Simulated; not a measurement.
In doubt: masses and optical values from hybrid runs of this build are listed as unsure (in some of the runs), which bears on the screening that GW takes from such a start.

System: TeWS (2H monolayer (Janus)).

The cell holds 3 atoms: 1 W, 1 S and 1 Te. Its edges and angles: a = 3.317 Å, b = 3.317 Å, c = 30.000 Å, α = 90.0°, β = 90.0°, γ = 120.0°. Vacuum lies along c.

```xyz
3
Lattice="3.3167 0.0000 0.0000 -1.6584 2.8724 0.0000 0.0000 0.0000 30.0000" Properties=species:S:1:pos:R:3
W     0.0000    1.9149   15.2142
S     1.6584    0.9575   16.6911
Te    1.6584    0.9575   13.3089
```

The structure was relaxed with PBEsol. The runs that relaxed it are not among those shown. Spin-orbit coupling is left out unless a run names it.

Gaps computed with an electronic-structure code without a self-energy: HSE06 1.85 eV and PBE0 2.53 eV.

Estimate the G0W0@HSE06 gap with 6×6×1 mesh, 257 empty bands, screening to 54 eV, PAW set soft_1 files.

About 2.26 eV: on its mesh the run moves the gap from 1.89 eV by +0.41 eV, and the mesh misses the edges by 0.04 eV. Among the scalar-relativistic levels given, PBE0 is nearest (+0.27 eV). Bands and cutoff are finite, so the gap is not at the basis limit. The miss can reach some tenths of an eV and take either sign; the mesh is an error of its own. The mesh in the plane is coarse for a sheet; gap and any exciton binding can still move on denser ones. The many-body steps are scalar-relativistic: spin-orbit coupling is not in them.

What the underlying runs cost (TeWS, 3 atoms, k-mesh 6×6×1, cutoff 420 eV), all on 4 threads of Arm Neoverse V2, shared host:

| run | level | empty bands | screening cutoff | frequencies | wall time |
| --- | --- | --- | --- | --- | --- |
| SCF and bands | HSE06 | – | – | – | 52 s |
| G0W0 | HSE06 | 257 | 54 eV | contour deformation | 3.4 min |
| SCF and bands | PBE0 | – | – | – | 52 s |

[Paths, hosts, dates, memory and timing lines, banners, echoed tables and standing remarks are left out of the program output.]

[Logs are printed without paths, hosts, clocks, repeated set-up lines and the standing remarks that a program may print on its own settings, such as how far it seeks lower states.]

[Runs of the session that timed out or met a known fault of the program may be left out.]

[Cells called generated may have been cut or substituted from an entry of the Crystallography Open Database or the Materials Project.]

[Hosts, paths, dates, database ids (printed as entryN), source tags and the programs' standing remarks are cut or masked in the printed files.]
